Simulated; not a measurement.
## 1T-TiS2 5 layers, AA: dipole of the cell against applied field, fitted and tested on a withheld row

System: 1T-TiS2 5 layers, AA, 10 S and 5 Ti in the cell. Cell as run: a = 3.360, b = 3.360, c = 43.074 Å, angles 90.0, 90.0, 120.0°, 15 atoms. From the study “5-layer 1T-TiS2 (AA) in a perpendicular field”.

Method: plane-wave DFT, PBE-D3(BJ), built-in PAW; response to a field along the normal, atoms held. The program's warnings: xc potential rough in thin density. There is no gap over 0.03 eV, with or without the field. The main runs have no spin polarisation; a magnetic state could lie lower and would change these results.

Computed values, one withheld:

```tsv
applied field (V/Å)	dipole of the cell (e·Å)
-0.25	-0.3618
-0.03	-0.0434
0	0.0000
0.03	0.0434
0.15	?
0.25	0.3618
```

Choose a law, fit it, and give the withheld dipole of the cell (applied field = 0.15 V/Å).

**Law.** In a weak field the induced dipole is proportional to the field, so the points should lie on a straight line whose intercept is the permanent dipole. In symbols, p = c0 + c1 F, with dipole of the cell in e·Å.

**Fit.** Least squares on 5 rows: the means are 0 for F and 0 for the value; the sums about the means are Sxx = 0.1268 and Sxy = 0.183504. So c1 = Sxy/Sxx = 1.44719 and c0 = 0 − c1 × 0 = 0.

```tsv
applied field (V/Å)	computed	fit	computed − fit
-0.25	-0.3618	-0.36180	0.00000
-0.03	-0.0434	-0.04342	0.00002
0	0.0000	0.00000	0.00000
0.03	0.0434	0.04342	-0.00002
0.25	0.3618	0.36180	0.00000
```

The slope, 1.45 e Å²/V, is the response of the cell; times 14.40 eV Å it is a polarisability volume α of 20.8 Å³. Over the cell's area of 9.779 Å², 4πα/A = 26.8 Å, which in a slab model is d (1 − 1/ε).

**Prediction.** At applied field = 0.15 V/Å the law predicts 0.21708 e·Å. The computed value is 0.2170 e·Å, 0.00008 below the prediction (under 0.1 % of it). The row lies between fitted rows, so this is an interpolation. The miss is 7.8 times the rms residual of the fit, 0.00001.

Wall times in the study that this comes from, which may hold more runs than are used here (PBE-D3(BJ), TiS2, 15 atoms, k-mesh 18×18×1, cutoff 420 eV), all on 4 threads of AMD EPYC 9R14 (Zen 4), shared host:

| run | runs | wall time |
| --- | --- | --- |
| SCF, bands and DOS | 2 | 66 to 71 s each |
| SCF and bands | 4 | 42 to 44 s each |

[Logs are printed without paths, hosts, clocks, repeated set-up lines and the standing remarks that a program may print on its own settings, such as how far it seeks lower states.]

[Hosts, paths, dates, database ids (printed as entryN), source tags and the programs' standing remarks are cut or masked in the printed files.]

[Maps of the electrostatic potential energy from the program leave out the sawtooth potential of an applied field or a dipole correction, so their vacuum need not be flat; planar profiles and work functions include it.]
